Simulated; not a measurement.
# Fe/AlN/Fe: point defects in the barrier, part 5 of 11

The clean Fe/AlN/Fe junction against two with a defect, one in every cell. Both electrodes are Fe bcc(001) sqrt2 x sqrt2; the barrier is AlN rock salt(001) sqrt2 x sqrt2 (non-polar). In the first transport cell, after relaxation, the nearest pair of electrode and barrier is Fe–N at 2.54 Å, at a slant, at the lower face and Fe–N at 2.54 Å, at a slant, at the upper one. The defect repeats every 4.1 Å in its plane, so the defects form a dense ordered sheet. All share a net of side 4.07 Å, which strains the lower electrode by +1.7 % and the barrier by +0.0 %, against typed lattice constants near PBE's. The first steps treat the bulk electrodes alone.

PBE DFT, plane waves, PAW files (the session's first sound run).

So far. Step 4 (T(E) of the junction, inserted clean, gap between the …): At the Fermi level the transmission is 0.0064 (up) and 0.0021 (down), as a zone mean for one spin on this coarse mesh. At the Fermi level the layers of this cell's barrier hold from 0.0093 to 0.06 states an eV and atom. In the worse lead the potential repeats within 13 meV, which the program lets pass. Step 5 (Conductance, inserted clean, gap between the electrodes …): G = 2.2e12 S/m² (1/G = 0.447 Ω µm²).

### 6. Antiparallel alignment, 68 atoms, alignment antiparallel

Level of this step: PBE DFT, plane waves, PAW files; ballistic transmission by layer matching between semi-infinite leads.

The upper electrode's moments are reversed. Majority states of one side then meet minority states of the other.

The input, input.yaml:

```yaml
crystal:
  lattice:
    - [4.07, 0.0, 0.0]
    - [0.0, 4.07, 0.0]
    - [0.0, 0.0, 57.78447971]
  atoms:
    - { symbol: Fe, position: [0.0, 0.0, 0.1211397945], spin: 2.4 }
    - { symbol: Fe, position: [0.5, 0.5, 0.1211397945], spin: 2.4 }
    - { symbol: Fe, position: [0.5, 0.0, 0.1452372609], spin: 2.4 }
    - { symbol: Fe, position: [0.0, 0.5, 0.1452372609], spin: 2.4 }
    - { symbol: Fe, position: [0.0, 0.0, 0.1693347272], spin: 2.4 }
    - { symbol: Fe, position: [0.5, 0.5, 0.1693347272], spin: 2.4 }
    - { symbol: Fe, position: [0.5, 0.0, 0.1934321935], spin: 2.4 }
    - { symbol: Fe, position: [0.0, 0.5, 0.1934321935], spin: 2.4 }
    - { symbol: Fe, position: [0.0, 0.0, 0.2175296598], spin: 2.4 }
    - { symbol: Fe, position: [0.5, 0.5, 0.2175296598], spin: 2.4 }
    - { symbol: Fe, position: [0.5, 0.0, 0.2416271261], spin: 2.4 }
    - { symbol: Fe, position: [0.0, 0.5, 0.2416271261], spin: 2.4 }
    - { symbol: Fe, position: [0.0, 0.0, 0.2657245924], spin: 2.4 }
    - { symbol: Fe, position: [0.5, 0.5, 0.2657245924], spin: 2.4 }
    - { symbol: Fe, position: [0.5, 0.0, 0.2898220588], spin: 2.4 }
    - { symbol: Fe, position: [0.0, 0.5, 0.2898220588], spin: 2.4 }
    - { symbol: Fe, position: [0.0, 0.0, 0.3139195251], spin: 2.4 }
    - { symbol: Fe, position: [0.5, 0.5, 0.3139195251], spin: 2.4 }
    - { symbol: Fe, position: [0.5, 0.0, 0.3380169914], spin: 2.4 }
    - { symbol: Fe, position: [0.0, 0.5, 0.3380169914], spin: 2.4 }
    - { symbol: Fe, position: [0.0, 0.0, 0.3621144577], spin: 2.4 }
    - { symbol: Fe, position: [0.5, 0.5, 0.3621144577], spin: 2.4 }
    - { symbol: Fe, position: [0.5, 0.0, 0.386211924], spin: 2.4 }
    - { symbol: Fe, position: [0.0, 0.5, 0.386211924], spin: 2.4 }
    - { symbol: Fe, position: [0.0, 0.0, 0.4104685684], spin: 2.4 }
    - { symbol: Fe, position: [0.5, 0.5, 0.4104685684], spin: 2.4 }
    - { symbol: "N", position: [0.25, 0.25, 0.4467490137] }
    - { symbol: "N", position: [0.75, 0.75, 0.4467490137] }
    - { symbol: Al, position: [0.75, 0.25, 0.447278211] }
    - { symbol: Al, position: [0.25, 0.75, 0.447278211] }
    - { symbol: "N", position: [0.75, 0.25, 0.4824180185] }
    - { symbol: "N", position: [0.25, 0.75, 0.4824180185] }
    - { symbol: Al, position: [0.25, 0.25, 0.4823083595] }
    - { symbol: Al, position: [0.75, 0.75, 0.4823083595] }
    - { symbol: "N", position: [0.25, 0.25, 0.5175825116] }
    - { symbol: "N", position: [0.75, 0.75, 0.5175825116] }
    - { symbol: Al, position: [0.75, 0.25, 0.5176921734] }
    - { symbol: Al, position: [0.25, 0.75, 0.5176921734] }
    - { symbol: "N", position: [0.75, 0.25, 0.5532515382] }
    - { symbol: "N", position: [0.25, 0.75, 0.5532515382] }
    - { symbol: Al, position: [0.25, 0.25, 0.5527223239] }
    - { symbol: Al, position: [0.75, 0.75, 0.5527223239] }
    - { symbol: Fe, position: [0.0, 0.5, 0.5895318588], spin: -2.4 }
    - { symbol: Fe, position: [0.5, 0.0, 0.5895318588], spin: -2.4 }
    - { symbol: Fe, position: [0.5, 0.5, 0.613788076], spin: -2.4 }
    - { symbol: Fe, position: [0.0, 0.0, 0.613788076], spin: -2.4 }
    - { symbol: Fe, position: [0.0, 0.5, 0.6378855423], spin: -2.4 }
    - { symbol: Fe, position: [0.5, 0.0, 0.6378855423], spin: -2.4 }
    - { symbol: Fe, position: [0.5, 0.5, 0.6619830086], spin: -2.4 }
    - { symbol: Fe, position: [0.0, 0.0, 0.6619830086], spin: -2.4 }
    - { symbol: Fe, position: [0.0, 0.5, 0.6860804749], spin: -2.4 }
    - { symbol: Fe, position: [0.5, 0.0, 0.6860804749], spin: -2.4 }
    - { symbol: Fe, position: [0.5, 0.5, 0.7101779412], spin: -2.4 }
    - { symbol: Fe, position: [0.0, 0.0, 0.7101779412], spin: -2.4 }
    - { symbol: Fe, position: [0.0, 0.5, 0.7342754076], spin: -2.4 }
    - { symbol: Fe, position: [0.5, 0.0, 0.7342754076], spin: -2.4 }
    - { symbol: Fe, position: [0.5, 0.5, 0.7583728739], spin: -2.4 }
    - { symbol: Fe, position: [0.0, 0.0, 0.7583728739], spin: -2.4 }
    - { symbol: Fe, position: [0.0, 0.5, 0.7824703402], spin: -2.4 }
    - { symbol: Fe, position: [0.5, 0.0, 0.7824703402], spin: -2.4 }
    - { symbol: Fe, position: [0.5, 0.5, 0.8065678065], spin: -2.4 }
    - { symbol: Fe, position: [0.0, 0.0, 0.8065678065], spin: -2.4 }
    - { symbol: Fe, position: [0.0, 0.5, 0.8306652728], spin: -2.4 }
    - { symbol: Fe, position: [0.5, 0.0, 0.8306652728], spin: -2.4 }
    - { symbol: Fe, position: [0.5, 0.5, 0.8547627391], spin: -2.4 }
    - { symbol: Fe, position: [0.0, 0.0, 0.8547627391], spin: -2.4 }
    - { symbol: Fe, position: [0.0, 0.5, 0.8788602055], spin: -2.4 }
    - { symbol: Fe, position: [0.5, 0.0, 0.8788602055], spin: -2.4 }
magnetization:
  spin_polarized: true
kpoints:
  mp_grid: { grid: [8, 8, 1] }
scf:
  occupations: { method: fermi_dirac, width: 0.1 }
  max_iter: 150
hamiltonian:
  xc: pbe
output:
  transmission:
    kmesh: [16, 16]
    e_range: [-0.26, 0.27]
    de: 0.0375
    leads: [[10, 12], [54, 56]]
```

Launch:

```console
$ dft run input.yaml --threads 8 --pin off --max-ram 40960MiB --backend cuda --events-out ev --progress --plain --runs-dir out --max-vram 78GiB
```

Numbers of over 12 decimals in the logs are rounded to 6 here.

Log:

```text
[...]
Crystal: 68 atoms, lattice volume = 957.194 Å³
Basis set: ecut = 420 eV, 18737 PW (Γ)
Bands: 613, of which v1, the nominal top of the filled ones, is band 448 counted from 1 (447 counted from 0)
Symmetry: 8 space group operations
[...]
k-points: 21 of 64
[...]
Starting moments: Σ|m| = 124.8 μB on 52 of 68 sites
Starting magnetic order: antiferromagnet; an inversion exchanges its spin sublattices: spin-degenerate at every k-point
[...]
SCF iter   1: F=—  HF=-240376.052591 eV  |F-HF|=—  |Δ(HF+E_count)|=         —  Δρ=6.69e-2 (↑6.69e-2 ↓6.69e-2)  dr2=2.68e2  dr2_m=1.35e1  M=-0.001 μB ∫|m|=118.878 μB  β_m=0.30  ethr=3.10e-3  ⟨swp⟩=6.8  Hψ=107175  notcnv=0  defer=1819
[...]
SCF iter   6: F=—  HF=-240365.680618 eV  |F-HF|=—  |Δ(HF+E_count)|=   4.02e-1  Δρ=2.28e-3 (↑2.15e-3 ↓2.28e-3)  dr2=7.62e-2  dr2_m=2.83e-2  M=-0.007 μB ∫|m|=126.788 μB  β_m=0.67  ethr=3.49e-5  ⟨swp⟩=2.2  Hψ=41275  notcnv=0  defer=3164
[...]
SCF iter  14: F=—  HF=-240365.689239 eV  |F-HF|=—  |Δ(HF+E_count)|=   1.18e-6  Δρ=3.02e-6 (↑3.02e-6 ↓2.92e-6)  dr2=2.58e-7  dr2_m=5.60e-8  M=0.000 μB ∫|m|=126.865 μB  β_m=0.57  ethr=2.62e-10  ⟨swp⟩=2.0  Hψ=36467  notcnv=0  defer=3162
SCF iter  15: F=—  HF=-240365.689240 eV  |F-HF|=—  |Δ(HF+E_count)|=   2.49e-7  Δρ=2.01e-6 (↑2.01e-6 ↓1.62e-6)  dr2=1.17e-7  dr2_m=9.76e-9  M=0.000 μB ∫|m|=126.865 μB  β_m=0.48  ethr=2.88e-11  ⟨swp⟩=3.0  Hψ=49639  notcnv=0  defer=3162
[...]
SCF 1 converged in 16 iterations: F = -240365.689240 eV  dr2 = 8.80e-8
[...]
SCF converged after 16 iterations
[...]
--- Transmission ---
  basis      : 145 plane waves across, 37 finite elements along
  points     : 73, standing for a mesh of 16 x 16
  on the GPU : 73 up, 73 down of these points
[...]
filled         : 12.0 meV over the level at which it is neutral
    channels       : 4.117188e0 up, 1.820312e0 down
[...]
filled         : 12.0 meV over the level at which it is neutral
    channels       : 1.820312e0 up, 4.117188e0 down
[...]
junction   : crystal 0 to crystal 1, 17.44 to 40.33 Å
    transmission   : 1.705021e-3 up, 1.705100e-3 down
[...]
resistance     : 1.0130e0 Ω µm² beyond half of each lead's own
```

It took 4.4 min on 1 × NVIDIA GB200 with 8 threads of Arm Neoverse V2, shared host; peak memory 2.8 GiB; 28 min of CPU time.

Numbers from this step:

```yaml
transmission_at_the_fermi_level_spin_up: 0.001705
transmission_at_the_fermi_level_spin_down: 0.001705
junction_conductance: 9.86e11 S/m²
error_estimates_by_source_in_the_log_s_order: 1.5, 13.7, 25.9, 34.9, 8.2 %
resistance_area_product_beyond_the_leads: 1.013 Ω um²
```

Each spin. The transmission, zone mean by energy, zero at the Fermi level:

```csv
energy (eV),"transmission, up","transmission, down"
-0.260,0.00313,0.00313
-0.223,0.00435,0.00435
-0.185,0.00424,0.00423
-0.147,0.00662,0.00661
-0.110,0.00404,0.00404
-0.072,0.00324,0.00323
-0.035,0.00228,0.00228
0.003,0.00170,0.00170
0.040,0.00167,0.00167
0.077,0.00184,0.00184
0.115,0.00176,0.00176
0.152,0.00191,0.00191
0.190,0.00198,0.00198
0.228,0.00178,0.00178
0.265,0.00187,0.00187
```

Each spin. Open channels, zone mean against energy, zero at the Fermi level:

```csv
energy (eV),"lower lead, up","upper lead, up","lower lead, down","upper lead, down"
-0.260,4.63,2.40,2.40,4.63
-0.223,4.41,2.18,2.18,4.41
-0.185,4.41,2.15,2.15,4.41
-0.147,4.52,2.04,2.04,4.52
-0.110,4.30,1.85,1.85,4.30
-0.072,4.29,1.82,1.82,4.29
-0.035,4.26,1.82,1.82,4.26
0.003,4.12,1.82,1.82,4.12
0.040,4.02,1.88,1.88,4.02
0.077,3.90,1.99,1.99,3.90
0.115,3.53,1.85,1.85,3.53
0.152,3.23,1.84,1.84,3.23
0.190,2.92,1.76,1.76,2.92
0.228,2.64,1.80,1.80,2.64
0.265,2.43,1.98,1.98,2.43
```

Transmission over k1 and k2. At 0.0025 eV from the Fermi level, spin up; zeros and values more than six decades under the largest are shown at that floor.

log10 of the mean of each cell. Values, 12 rows by 16 columns:
```
-2.3 -2.6 -2.5 -5.0 -3.7 -3.4 -3.5 -3.6 -3.4 -3.0 -2.9 -3.0 -2.8 -3.0 -2.7 -2.4
-2.5 -2.7 -4.8 -4.8 -3.8 -3.7 -3.9 -3.8 -3.2 -2.5 -2.8 -3.6 -3.2 -3.4 -3.4 -2.7
-3.2 -3.9 -3.8 -4.1 -4.6 -4.4 -3.8 -3.1 -2.5 -2.0 -2.6 -3.7 -4.5 -4.0 -3.0 -2.8
-2.9 -3.4 -3.6 -3.9 -4.3 -4.0 -3.6 -2.8 -2.2 -2.5 -3.4 -3.8 -3.0 -3.2 -3.3 -2.9
-3.0 -3.5 -3.8 -3.8 -3.3 -2.9 -3.7 -2.5 -2.2 -2.4 -3.5 -2.6 -2.2 -2.4 -3.2 -2.9
-3.3 -3.4 -3.7 -3.1 -2.5 -2.1 -3.0 -2.0 -1.7 -1.9 -3.0 -2.1 -2.3 -2.7 -3.5 -3.2
-3.1 -2.9 -3.2 -2.3 -2.1 -2.5 -3.4 -2.2 -2.0 -2.3 -3.5 -2.8 -3.1 -3.7 -3.9 -3.5
-2.9 -2.9 -3.3 -2.9 -2.8 -3.5 -3.5 -2.6 -2.3 -2.9 -3.8 -3.8 -4.1 -4.0 -3.6 -3.4
-3.1 -2.8 -3.0 -4.0 -4.2 -3.7 -2.7 -2.0 -2.3 -2.9 -3.7 -5.1 -5.5 -4.0 -3.6 -3.6
-2.8 -2.8 -3.2 -3.7 -3.4 -3.8 -2.7 -2.4 -3.1 -3.7 -4.0 -3.8 -3.9 -5.1 -4.6 -3.0
-2.3 -2.5 -2.9 -3.0 -2.9 -3.1 -3.0 -3.1 -3.5 -3.7 -3.6 -3.4 -3.7 -4.8 -2.7 -2.5
-2.9 -2.3 -2.3 -3.5 -3.0 -3.0 -2.8 -3.1 -3.4 -3.3 -2.9 -3.0 -3.2 -4.2 -2.3 -2.4
```
Columns: k1 (b1) from -0.5 to 0.438; rows upwards: k2 (b2) from -0.5 to 0.438.

Transmission over k1 and k2. At 0.0025 eV from the Fermi level, spin dn; zeros and values more than six decades under the largest are shown at that floor.

log10 of the mean of each cell. Values, 12 rows by 16 columns:
```
-2.3 -2.6 -2.5 -5.0 -3.7 -3.4 -3.5 -3.6 -3.4 -3.0 -2.9 -3.0 -2.8 -3.0 -2.7 -2.4
-2.5 -2.7 -4.8 -4.8 -3.8 -3.7 -3.9 -3.8 -3.2 -2.5 -2.8 -3.6 -3.2 -3.4 -3.4 -2.7
-3.2 -3.9 -3.8 -4.1 -4.6 -4.4 -3.8 -3.1 -2.5 -2.0 -2.6 -3.7 -4.5 -4.0 -3.0 -2.8
-2.9 -3.4 -3.6 -3.9 -4.3 -4.0 -3.6 -2.8 -2.2 -2.5 -3.4 -3.8 -3.0 -3.2 -3.3 -2.9
-3.0 -3.5 -3.8 -3.8 -3.3 -2.9 -3.7 -2.5 -2.2 -2.4 -3.5 -2.6 -2.2 -2.4 -3.2 -2.9
-3.3 -3.4 -3.7 -3.1 -2.5 -2.1 -3.0 -2.0 -1.7 -1.9 -3.0 -2.1 -2.3 -2.7 -3.5 -3.2
-3.1 -2.9 -3.2 -2.3 -2.1 -2.5 -3.4 -2.2 -2.0 -2.3 -3.5 -2.8 -3.1 -3.7 -3.9 -3.5
-2.9 -2.9 -3.3 -2.9 -2.8 -3.5 -3.5 -2.6 -2.3 -2.9 -3.8 -3.8 -4.1 -4.0 -3.6 -3.4
-3.1 -2.8 -3.0 -4.0 -4.2 -3.7 -2.7 -2.0 -2.3 -2.9 -3.7 -5.1 -5.5 -4.0 -3.6 -3.6
-2.8 -2.8 -3.2 -3.7 -3.4 -3.8 -2.7 -2.4 -3.1 -3.7 -4.0 -3.8 -3.9 -5.1 -4.6 -3.0
-2.3 -2.5 -2.9 -3.0 -2.9 -3.1 -3.0 -3.1 -3.5 -3.7 -3.6 -3.4 -3.7 -4.8 -2.7 -2.5
-2.9 -2.3 -2.3 -3.5 -3.0 -3.0 -2.8 -3.1 -3.4 -3.3 -2.9 -3.0 -3.2 -4.2 -2.3 -2.4
```
Columns: k1 (b1) from -0.5 to 0.438; rows upwards: k2 (b2) from -0.5 to 0.438.

G = 9.9e11 S/m² (1/G = 1.01 Ω µm²), 0.44 times the parallel value. The largest error estimate is 35 %, from the leads' potential steps. In the worse lead the potential repeats within 13 meV, which the program lets pass, though it still puts 35 % of error on the junction's conductance through them. The magnetoresistance is (2.2e12 − 9.9e11) / 9.9e11 = 130 %, on conductances with error estimates of 104 and 35 %. Julliere's model, TMR = 2P² / (1 − P²) for like electrodes, would need P = √(TMR / (2 + TMR)) = 0.62.

(Part 5 of 11 ends here.)

[Logs are printed without paths, hosts, clocks, repeated set-up lines and the standing remarks that a program may print on its own settings, such as how far it seeks lower states.]

[Hosts, paths, dates, database ids (printed as entryN), source tags and the programs' standing remarks are cut or masked in the printed files.]
